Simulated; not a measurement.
## Barriers and T(E) in SiC/AlN/TiC

Wanted: barrier heights, local density of states and T(E) for SiC/AlN/TiC. The semiconductor is SiC zinc blende(111), undoped, with its far face capped by hydrogen, and the metal is TiC rock salt(111), with AlN zinc blende(111) between them (whole bilayers). After relaxation the nearest pair at the metal is C–Al at 1.96 Å, along the normal. The common net has a side of 3.104 Å, which strains the semiconductor by +0.2 %, the layer between by -0.2 % and the metal by +1.4 %, against typed lattice constants near PBE's. The first steps treat the bulk crystals alone.

Main program and level: unnamed code; PBE DFT, plane waves, PAW files, in the first sound run; inputs show where later runs differ.

## 1. The structure

It takes space group R3m (No. 160, trigonal). The conventional cell has a = 3.104 Å, b = 3.104 Å, c = 7.575 Å, α = 90.00°, β = 90.00°, γ = 120.00°. Nearest to Si lie 4 C at 1.89 to 1.90 Å. Nearest to C lie 4 Si at 1.89 to 1.90 Å. Farther neighbours are not listed.

## 2. Layer spacing of the electrode, electrode SiC zinc blende(111)

The electrode is held to the junction's net and relaxed along the normal; its spacing is used for the ideal lead layers.

File input.yaml:

```yaml
crystal:
  lattice:
    - [3.104, 0.0, 0.0]
    - [-1.552, 2.6881428533, 0.0]
    - [0.0, 0.0, 7.574599]
  atoms:
    - { symbol: Si, position: [0.0, 0.0, 0.0] }
    - { symbol: C, position: [0.0, 0.0, 0.25] }
    - { symbol: Si, position: [0.3333333333, 0.6666666667, 0.3333333333] }
    - { symbol: C, position: [0.3333333333, 0.6666666667, 0.5833333333] }
    - { symbol: Si, position: [0.6666666667, 0.3333333333, 0.6666666667] }
    - { symbol: C, position: [0.6666666667, 0.3333333333, 0.9166666667] }
kpoints:
  mp_grid: { grid: [12, 12, 4] }
scf:
  occupations: { method: fermi_dirac, width: 0.1 }
  max_iter: 150
hamiltonian:
  xc: pbe
relax:
  f_tol: 0.01
  max_steps: 40
  cell: { fix: [a, b, angles] }
```

Started as:

```console
dft run input.yaml --threads 4 --pin off --max-ram 16384MiB --backend cpu --events-out ev --progress --plain --runs-dir out
```

Numbers of over 12 decimals in the logs are rounded to 6 here.

The log of the run:

```text
Engine: dft, aarch64-unknown-linux-gnu
Pseudopotentials: kind: paw
Pseudopotential: Si, paw, valence charge 4, recommended cutoff 420 eV (normal), Si.paw
Pseudopotential: C, paw, valence charge 4, recommended cutoff 420 eV (normal), C.paw
Functional definition: PBE
  parameter kappa = 0.804
  parameter beta = 0.066725
  exchange = pbe_x(kappa = kappa, mu = beta*pi^2/3)
  correlation = pbe_c(beta = beta)
Crystal: 6 atoms, lattice volume = 63.202 Å³
Basis set: ecut = 420 eV, 1249 PW (Γ), exchange–correlation on 48×48×108 points (8 copies of the dense FFT grid, shifted against one another)
Bands: 18, of which v1, the nominal top of the filled ones, is band 12 counted from 1 (11 counted from 0)
Symmetry: 18 space group operations
Space group: R3m (ITA 160), of the structure as read, at distance tolerance 4.0e-5 Å
k-points: 69 of 576 (time reversal used)
Non-local potential: Si, projectors of the file, l = 0: 2, l = 1: 2, l = 2: 2
Non-local potential: C, projectors of the file, l = 0: 2, l = 1: 2, l = 2: 1
PAW form: soft (Blöchl's): semilocal exchange-correlation on the pseudo side does not see the compensation charge
PAW one-centre angular grid: Si, 110 points (default); XC on 64 Gauss nodes
PAW one-centre angular grid: C, 110 points (default); XC on 64 Gauss nodes
Initial density: superposition of atomic densities (neutral atoms: chi_scale 0, normalization atom), corrected by the library's trained network
Initial wavefunctions: pseudopotential atomic-orbital guess
Functional: x = pbe(κ = 0.804, μ = 0.219515), c = pbe(β = 0.066725)
SCF iter   1: F=—  HF=-2661.479238 eV  |F-HF|=—  |Δ(HF+E_count)|=         —  Δρ=2.41e-3  dr2=3.92e-3  ethr=1.77e-3  ⟨swp⟩=5.8  Hψ=7145  notcnv=0
preconditioner: auto → none  [insulator: Δε(μ)=1.336 eV  Ē_g=11.832 eV  σ=0.100 eV  W_gap=1.00  n_scr=4 (ndim 8)  ℏωp=22.9 eV  f_vac=0.000  D(μ)=0.00/eV (n_scr^D=0)  ε∞_Penn≈4.7]
SCF iter   2: F=—  HF=-2661.479205 eV  |F-HF|=—  |Δ(HF+E_count)|=   3.32e-5  Δρ=5.54e-4  dr2=5.97e-5  ethr=1.63e-5  ⟨swp⟩=2.3  Hψ=2599  notcnv=0
SCF iter   3: F=—  HF=-2661.479366 eV  |F-HF|=—  |Δ(HF+E_count)|=   1.61e-4  Δρ=2.58e-4  dr2=1.22e-5  ethr=2.49e-7  ⟨swp⟩=2.8  Hψ=1994  notcnv=0
iter 4 did not close the SCF: its close was put off for the readings that it lacked (scf_convergence_deferred on its scf_iter line)
SCF iter   4: F=-2661.479412 eV  HF=-2661.479412 eV  |F-HF|=1.92e-7  |Δ(HF+E_count)|=   4.62e-5  Δρ=1.37e-5  dr2=5.27e-8  ethr=5.10e-8  ⟨swp⟩=2.0  Hψ=1944  notcnv=0
iter 5 did not close the SCF: its close was put off for the readings that it lacked (scf_convergence_deferred on its scf_iter line)
SCF iter   5: F=-2661.479412 eV  HF=-2661.479412 eV  |F-HF|=7.80e-10  |Δ(HF+E_count)|=   2.17e-7  Δρ=1.49e-6  dr2=8.94e-10  ethr=2.20e-10  ⟨swp⟩=2.0  Hψ=1973  notcnv=0
SCF iter   6: F=-2661.479412 eV  HF=-2661.479412 eV  |F-HF|=2.91e-11  |Δ(HF+E_count)|=  9.09e-10  Δρ=2.19e-7  dr2=1.73e-11  ethr=3.73e-12  ⟨swp⟩=1.4  Hψ=3481  notcnv=0
SCF 1 converged in 6 iterations: F = -2661.479412 eV  dr2 = 1.73e-11
  greatest PAW one-centre occupation: 0.643 electrons in one spin orbital (limit 2), on the C atom at site 5 (counted from 0), in its partial waves of l = 0
relax step   1: F+E_penalty+E_count = -2661.47941226 eV  Δ(F+E_penalty+E_count) = +0.000e0 eV  max|allowed force component| = 3.297e-2 eV/Å  Δτ_max = 0.0000 Å  P = -0.643 GPa  Ω = 63.202 Å³  fix = [a, b, alpha, beta, gamma]  reactions: a -1.300, b -1.300 GPa  (6 SCF iters, dr2 threshold 1.00e-7 eV, accepted)
Crystal: 6 atoms, lattice volume = 63.246 Å³
Initial density: handed on by an earlier stage of this run
Initial wavefunctions: those handed on with the density
iter 1 solved again at ethr=1.18e-7 eV; its pass at ethr=3.10e-3 eV (dr2=2.83e-5 eV) is discarded
SCF iter   1: F=—  HF=-2661.479454 eV  |F-HF|=—  |Δ(HF+E_count)|=         —  Δρ=2.10e-4  dr2=3.05e-5  ethr=1.18e-7  ⟨swp⟩=2.8  Hψ=6958  notcnv=0
preconditioner: auto → none  [insulator: Δε(μ)=1.362 eV  Ē_g=11.836 eV  σ=0.100 eV  W_gap=1.00  n_scr=4 (ndim 8)  ℏωp=22.9 eV  f_vac=0.000  D(μ)=0.00/eV (n_scr^D=0)  ε∞_Penn≈4.7]
SCF iter   2: F=—  HF=-2661.479466 eV  |F-HF|=—  |Δ(HF+E_count)|=   1.20e-5  Δρ=5.14e-5  dr2=1.26e-6  ethr=1.18e-7  ⟨swp⟩=2.1  Hψ=1887  notcnv=0
iter 3 did not close the SCF: its close was put off for the readings that it lacked (scf_convergence_deferred on its scf_iter line)
SCF iter   3: F=-2661.479465 eV  HF=-2661.479465 eV  |F-HF|=4.11e-10  |Δ(HF+E_count)|=   3.27e-7  Δρ=1.40e-5  dr2=6.36e-8  ethr=5.26e-9  ⟨swp⟩=2.5  Hψ=2127  notcnv=0
iter 4 did not close the SCF: its close was put off for the readings that it lacked (scf_convergence_deferred on its scf_iter line)
SCF iter   4: F=-2661.479465 eV  HF=-2661.479465 eV  |F-HF|=1.09e-9  |Δ(HF+E_count)|=   4.88e-9  Δρ=2.30e-6  dr2=1.34e-9  ethr=2.65e-10  ⟨swp⟩=2.0  Hψ=2070  notcnv=0
iter 5 did not close the SCF: its close was put off for the readings that it lacked (scf_convergence_deferred on its scf_iter line)
SCF iter   5: F=-2661.479465 eV  HF=-2661.479465 eV  |F-HF|=2.96e-11  |Δ(HF+E_count)|=   1.19e-9  Δρ=2.81e-7  dr2=2.70e-11  ethr=5.57e-12  ⟨swp⟩=2.5  Hψ=2028  notcnv=0
SCF iter   6: F=-2661.479465 eV  HF=-2661.479465 eV  |F-HF|=1.36e-12  |Δ(HF+E_count)|=  3.59e-11  Δρ=4.49e-8  dr2=5.85e-13  ethr=1.00e-12  ⟨swp⟩=1.0  Hψ=2760  notcnv=0
SCF 2 converged in 6 iterations: F = -2661.479465 eV  dr2 = 5.85e-13
relax step   2: F+E_penalty+E_count = -2661.47946532 eV  Δ(F+E_penalty+E_count) = -5.305e-5 eV  max|allowed force component| = 2.638e-2 eV/Å  Δτ_max = 0.0000 Å  P = -0.792 GPa  Ω = 63.246 Å³  energy of the carried Pulay correction = -7.730e-5 eV  fix = [a, b, alpha, beta, gamma]  reactions: a -1.325, b -1.325 GPa  (6 SCF iters, dr2 threshold 6.00e-7 eV, accepted)
Crystal: 6 atoms, lattice volume = 63.262 Å³
iter 1 solved again at ethr=7.63e-8 eV; its pass at ethr=3.10e-3 eV (dr2=1.83e-5 eV) is discarded
SCF iter   1: F=—  HF=-2661.479488 eV  |F-HF|=—  |Δ(HF+E_count)|=         —  Δρ=1.90e-4  dr2=2.10e-5  ethr=7.63e-8  ⟨swp⟩=2.7  Hψ=6840  notcnv=0
preconditioner: auto → none  [insulator: Δε(μ)=1.358 eV  Ē_g=11.834 eV  σ=0.100 eV  W_gap=1.00  n_scr=4 (ndim 8)  ℏωp=22.9 eV  f_vac=0.000  D(μ)=0.00/eV (n_scr^D=0)  ε∞_Penn≈4.7]
SCF iter   2: F=—  HF=-2661.479504 eV  |F-HF|=—  |Δ(HF+E_count)|=   1.64e-5  Δρ=5.46e-5  dr2=1.26e-6  ethr=7.63e-8  ⟨swp⟩=2.4  Hψ=1956  notcnv=0
iter 3 did not close the SCF: its close was put off for the readings that it lacked (scf_convergence_deferred on its scf_iter line)
SCF iter   3: F=-2661.479504 eV  HF=-2661.479504 eV  |F-HF|=1.91e-9  |Δ(HF+E_count)|=   3.83e-7  Δρ=1.19e-5  dr2=3.87e-8  ethr=5.23e-9  ⟨swp⟩=2.7  Hψ=2033  notcnv=0
iter 4 did not close the SCF: its close was put off for the readings that it lacked (scf_convergence_deferred on its scf_iter line)
SCF iter   4: F=-2661.479504 eV  HF=-2661.479504 eV  |F-HF|=6.06e-10  |Δ(HF+E_count)|=   3.97e-9  Δρ=1.82e-6  dr2=1.49e-9  ethr=1.61e-10  ⟨swp⟩=2.1  Hψ=1993  notcnv=0
iter 5 did not close the SCF: its close was put off for the readings that it lacked (scf_convergence_deferred on its scf_iter line)
SCF iter   5: F=-2661.479504 eV  HF=-2661.479504 eV  |F-HF|=5.46e-12  |Δ(HF+E_count)|=  1.18e-10  Δρ=1.86e-7  dr2=1.18e-11  ethr=6.21e-12  ⟨swp⟩=2.0  Hψ=1878  notcnv=0
SCF iter   6: F=-2661.479504 eV  HF=-2661.479504 eV  |F-HF|=4.55e-13  |Δ(HF+E_count)|=  7.73e-12  Δρ=3.29e-8  dr2=2.42e-13  ethr=1.00e-12  ⟨swp⟩=1.0  Hψ=2760  notcnv=0
SCF 3 converged in 6 iterations: F = -2661.479504 eV  dr2 = 2.42e-13
relax step   3: F+E_penalty+E_count = -2661.47950358 eV  Δ(F+E_penalty+E_count) = -3.826e-5 eV  max|allowed force component| = 2.114e-3 eV/Å  Δτ_max = 0.0006 Å  P = -0.848 GPa  Ω = 63.262 Å³  energy of the carried Pulay correction = -1.060e-4 eV  fix = [a, b, alpha, beta, gamma]  reactions: a -1.297, b -1.297 GPa  (6 SCF iters, dr2 threshold 1.90e-7 eV, accepted)
[...]
relax step   4: F+E_penalty+E_count = -2661.47962804 eV  Δ(F+E_penalty+E_count) = -1.245e-4 eV  max|allowed force component| = 2.117e-3 eV/Å  Δτ_max = 0.0000 Å  P = -0.845 GPa  Ω = 63.262 Å³  fix = [a, b, alpha, beta, gamma]  reactions: a -1.296, b -1.296 GPa  stress off target by 5.60e-2 GPa on what of the cell is left free  SCF on the basis re-selected at this cell (its energy is not comparable with the rows above)  (8 SCF iters)
[...]
relax step   5: F+E_penalty+E_count = -2661.47961919 eV  Δ(F+E_penalty+E_count) = +8.844e-6 eV  max|allowed force component| = 4.043e-6 eV/Å  Δτ_max = 0.0000 Å  P = -0.864 GPa  Ω = 63.268 Å³  energy of the carried Pulay correction = -1.007e-5 eV  fix = [a, b, alpha, beta, gamma]  reactions: a -1.297, b -1.297 GPa  (7 SCF iters, dr2 threshold 7.83e-9 eV, accepted)
iter 1 solved again at ethr=8.09e-8 eV; its pass at ethr=3.10e-3 eV (dr2=1.94e-5 eV) is discarded
SCF iter   1: F=—  HF=-2661.479595 eV  |F-HF|=—  |Δ(HF+E_count)|=         —  Δρ=4.04e-6  dr2=4.59e-9  ethr=8.09e-8  ⟨swp⟩=3.0  Hψ=10484  notcnv=0
eigensolver tolerance schedule: the retry pair's looser diagonalisation over-reported the residual by 4227.67 of it (diagonalisation noise at 0.12 of the residual, at the tolerance the schedule requests for it); recorded, not acted on — ethr = c·dr2/N_el stays at c = 1.0e-1
preconditioner: auto → none  [insulator: Δε(μ)=1.360 eV  Ē_g=11.834 eV  σ=0.100 eV  W_gap=1.00  n_scr=4 (ndim 8)  ℏωp=22.9 eV  f_vac=0.000  D(μ)=0.00/eV (n_scr^D=0)  ε∞_Penn≈4.7]
SCF iter   2: F=—  HF=-2661.479619 eV  |F-HF|=—  |Δ(HF+E_count)|=   2.46e-5  Δρ=2.21e-6  dr2=1.74e-9  ethr=1.91e-11  ⟨swp⟩=3.0  Hψ=2822  notcnv=0
SCF iter   3: F=—  HF=-2661.479619 eV  |F-HF|=—  |Δ(HF+E_count)|=  2.03e-10  Δρ=1.42e-6  dr2=6.36e-10  ethr=7.23e-12  ⟨swp⟩=1.0  Hψ=1242  notcnv=0
SCF iter   4: F=—  HF=-2661.479619 eV  |F-HF|=—  |Δ(HF+E_count)|=  4.09e-11  Δρ=9.11e-7  dr2=2.39e-10  ethr=2.65e-12  ⟨swp⟩=1.0  Hψ=1242  notcnv=0
SCF iter   5: F=—  HF=-2661.479619 eV  |F-HF|=—  |Δ(HF+E_count)|=  1.36e-12  Δρ=6.93e-7  dr2=1.35e-10  ethr=1.00e-12  ⟨swp⟩=1.0  Hψ=1242  notcnv=0
SCF iter   6: F=—  HF=-2661.479619 eV  |F-HF|=—  |Δ(HF+E_count)|=  2.27e-12  Δρ=5.32e-7  dr2=7.95e-11  ethr=1.00e-12  ⟨swp⟩=1.0  Hψ=1242  notcnv=0
iter 7 did not close the SCF: its close was put off for the readings that it lacked (scf_convergence_deferred on its scf_iter line)
SCF iter   7: F=-2661.479619 eV  HF=-2661.479619 eV  |F-HF|=2.27e-12  |Δ(HF+E_count)|=  2.27e-12  Δρ=2.84e-7  dr2=2.27e-11  ethr=1.00e-12  ⟨swp⟩=1.0  Hψ=1242  notcnv=0
iter 8 did not close the SCF: its close was put off for the readings that it lacked (scf_convergence_deferred on its scf_iter line)
SCF iter   8: F=-2661.479619 eV  HF=-2661.479619 eV  |F-HF|=0.00e0  |Δ(HF+E_count)|=  4.55e-13  Δρ=1.03e-7  dr2=2.99e-12  ethr=1.00e-12  ⟨swp⟩=1.0  Hψ=1242  notcnv=0
iter 9 did not close the SCF: its close was put off for the readings that it lacked (scf_convergence_deferred on its scf_iter line)
SCF iter   9: F=-2661.479619 eV  HF=-2661.479619 eV  |F-HF|=0.00e0  |Δ(HF+E_count)|=    0.00e0  Δρ=3.63e-8  dr2=3.62e-13  ethr=1.00e-12  ⟨swp⟩=1.0  Hψ=1242  notcnv=0
iter 10 did not close the SCF: its close was put off for the readings that it lacked (scf_convergence_deferred on its scf_iter line)
SCF iter  10: F=-2661.479619 eV  HF=-2661.479619 eV  |F-HF|=0.00e0  |Δ(HF+E_count)|=  4.55e-13  Δρ=3.67e-10  dr2=8.08e-17  ethr=1.00e-12  ⟨swp⟩=1.0  Hψ=1242  notcnv=0
SCF iter  11: F=-2661.479619 eV  HF=-2661.479619 eV  |F-HF|=4.55e-13  |Δ(HF+E_count)|=    0.00e0  Δρ=3.93e-10  dr2=7.83e-17  ethr=1.00e-12  ⟨swp⟩=1.0  Hψ=2762  notcnv=0
SCF 6 converged in 11 iterations: F = -2661.479619 eV  dr2 = 7.83e-17
relax step   6: F+E_penalty+E_count = -2661.47961919 eV  Δ(F+E_penalty+E_count) = +1.819e-12 eV  max|allowed force component| = 4.033e-6 eV/Å  Δτ_max = 0.0000 Å  P = -0.864 GPa  Ω = 63.268 Å³  fix = [a, b, alpha, beta, gamma]  reactions: a -1.297, b -1.297 GPa  stress off target by 7.14e-4 GPa on what of the cell is left free  SCF on the basis re-selected at this cell (its energy is not comparable with the rows above)  (11 SCF iters)
basis re-selected at this cell: Δ(F+E_penalty+E_count) = +1.819e-12 eV, ΔP = +0.000 GPa vs the last step (what re-selecting the basis moved, of the pressure what is left beyond the Pulay correction that the steps carried, after the strain that the cell walked since its last selection, with what the two solves' SCF thresholds leave and, on support functions, any second-order correction that the steps lacked; it is no  [...]
SCF converged after 11 iterations
Free energy (F): -2661.479619 eV
Harris-Foulkes:  -2661.479619 eV  (|F-HF|=4.55e-13)
Internal energy: -2661.479565 eV  (E = F + TS)
E sigma→0 (E₀):  -2661.479592 eV
Entropy (-TS):   -0.000054 eV (-0.009 meV/atom)
Fermi energy:    10.023106 eV
--- Per-component energies (eV) ---
  E_band       = 81.552984
  E_kinetic    = 404.093395
  E_local      = -316.698574  (includes V_loc(G=0)·N_el)
  E_nonlocal   = 154.844029
  E_hartree    = 96.731563
  E_xc         = -315.493054
  E_vxc        = -326.785641  (∫ρ·V_xc dr)
  E_paw        = -1836.006010  (= ΣΔE_a)
  E_vpaw       = -27.363387  (= ΣTr[D̂ρ^β])
  E_aug_tail   = 0.000035  (compensation charges beyond the density's cutoff)
  E_ewald      = -848.950949
  E_smearing   = -0.000054  (= −TS)
  E_closure    = 0.000000  (closes the sum)
  Σ components = -2661.479619   (vs F -2661.479619, Δ=0.00e0)
--- Forces (eV/Å), atoms counted from 1 ---
  atom   1  Si     0.00000000     0.00000000    -0.00000399
  atom   2  C     -0.00000000    -0.00000000     0.00000408
  atom   3  Si     0.00000000     0.00000000    -0.00000399
  atom   4  C      0.00000000    -0.00000000     0.00000408
  atom   5  Si     0.00000000     0.00000000    -0.00000399
  atom   6  C     -0.00000000    -0.00000000     0.00000408
  max |Σ_I F_I| component: 2.53e-7 eV/Å
--- Stress (GPa, compression-positive) ---
       -1.296626       0.000000       0.000000
       -0.000000      -1.296626      -0.000000
        0.000000      -0.000000       0.000714
  P = ⅓ Tr σ = -0.8642 GPa (-8.642 kbar)
--- Relaxed structure (4 steps of the walk, 4 accepted, 2 SCFs on fresh bases) ---
  F+E_penalty+E_count = -2661.47961919 eV   max|allowed force component| = 4.033e-6 eV/Å   (the final SCF, on the basis selected at the relaxed cell)
  cell:  # Å, volume = 63.2680 Å³
    - [3.104000, 0, 0]
    - [-1.552000, 2.688143, 0]
    - [0, 0, 7.582462]
  atoms:
    - { symbol: Si, position: [0, 0, -8.380453960726817e-5] }
    - { symbol: C, position: [0, 0, 0.250084] }
    - { symbol: Si, position: [0.333333, 0.666667, 0.333250] }
    - { symbol: C, position: [0.333333, 0.666667, 0.583417] }
    - { symbol: Si, position: [0.666667, 0.333333, 0.666583] }
    - { symbol: C, position: [0.666667, 0.333333, 0.916750] }
```

Elapsed: 11 s, on 4 threads of Arm Neoverse V2, shared host; peak memory 0.42 GiB; 41 s of CPU time.

Step by step:

| step | energy less that of the first step (eV) | largest force component (eV/Å) | pressure (GPa) | volume (Å³) |
| --- | --- | --- | --- | --- |
| 1 | 0.0000 | 0.0330 | -0.64 | 63.20 |
| 2 | -0.0001 | 0.0264 | -0.79 | 63.25 |
| 3 | -0.0001 | 0.0021 | -0.85 | 63.26 |
| 4* | -0.0002 | 0.0021 | -0.85 | 63.26 |
| 5 | -0.0002 | 0.0000 | -0.86 | 63.27 |
| 6* | -0.0002 | 0.0000 | -0.86 | 63.27 |

Relaxation steps marked * repeat the geometry before them on a plane-wave basis chosen anew for their cell, so energy and pressure can jump there.

The run keeps the 18 symmetry operations that it works with, so distortions that break them were not tested.

| cell as run | before | after | change |
| --- | --- | --- | --- |
| a (Å) | 3.104 | 3.104 | -0.0 % |
| b (Å) | 3.104 | 3.104 | -0.0 % |
| c (Å) | 7.575 | 7.582 | +0.1 % |
| volume (Å³/atom) | 10.53 | 10.54 | +0.1 % |

Final coordinates:

```xyz
6
Lattice="3.1040 0.0000 0.0000 -1.5520 2.6881 0.0000 0.0000 0.0000 7.5825" Properties=species:S:1:pos:R:3 pbc="T T T"
Si    0.0000    0.0000   -0.0006
C     0.0000    0.0000    1.8963
Si    0.0000    1.7921    2.5269
C     0.0000    1.7921    4.4237
Si    1.5520    0.8960    5.0543
C     1.5520    0.8960    6.9512
```

Numbers from this step:

```yaml
free_energy: -2661.4796 eV
fermi_energy: 10.02 eV
pressure: -0.8642 GPa
```

The cell grew by 0.1 % in volume.

(Part 1 of 5 ends here.)

[Logs are printed without paths, hosts, clocks, repeated set-up lines and the standing remarks that a program may print on its own settings, such as how far it seeks lower states.]

[Hosts, paths, dates, database ids (printed as entryN), source tags and the programs' standing remarks are cut or masked in the printed files.]
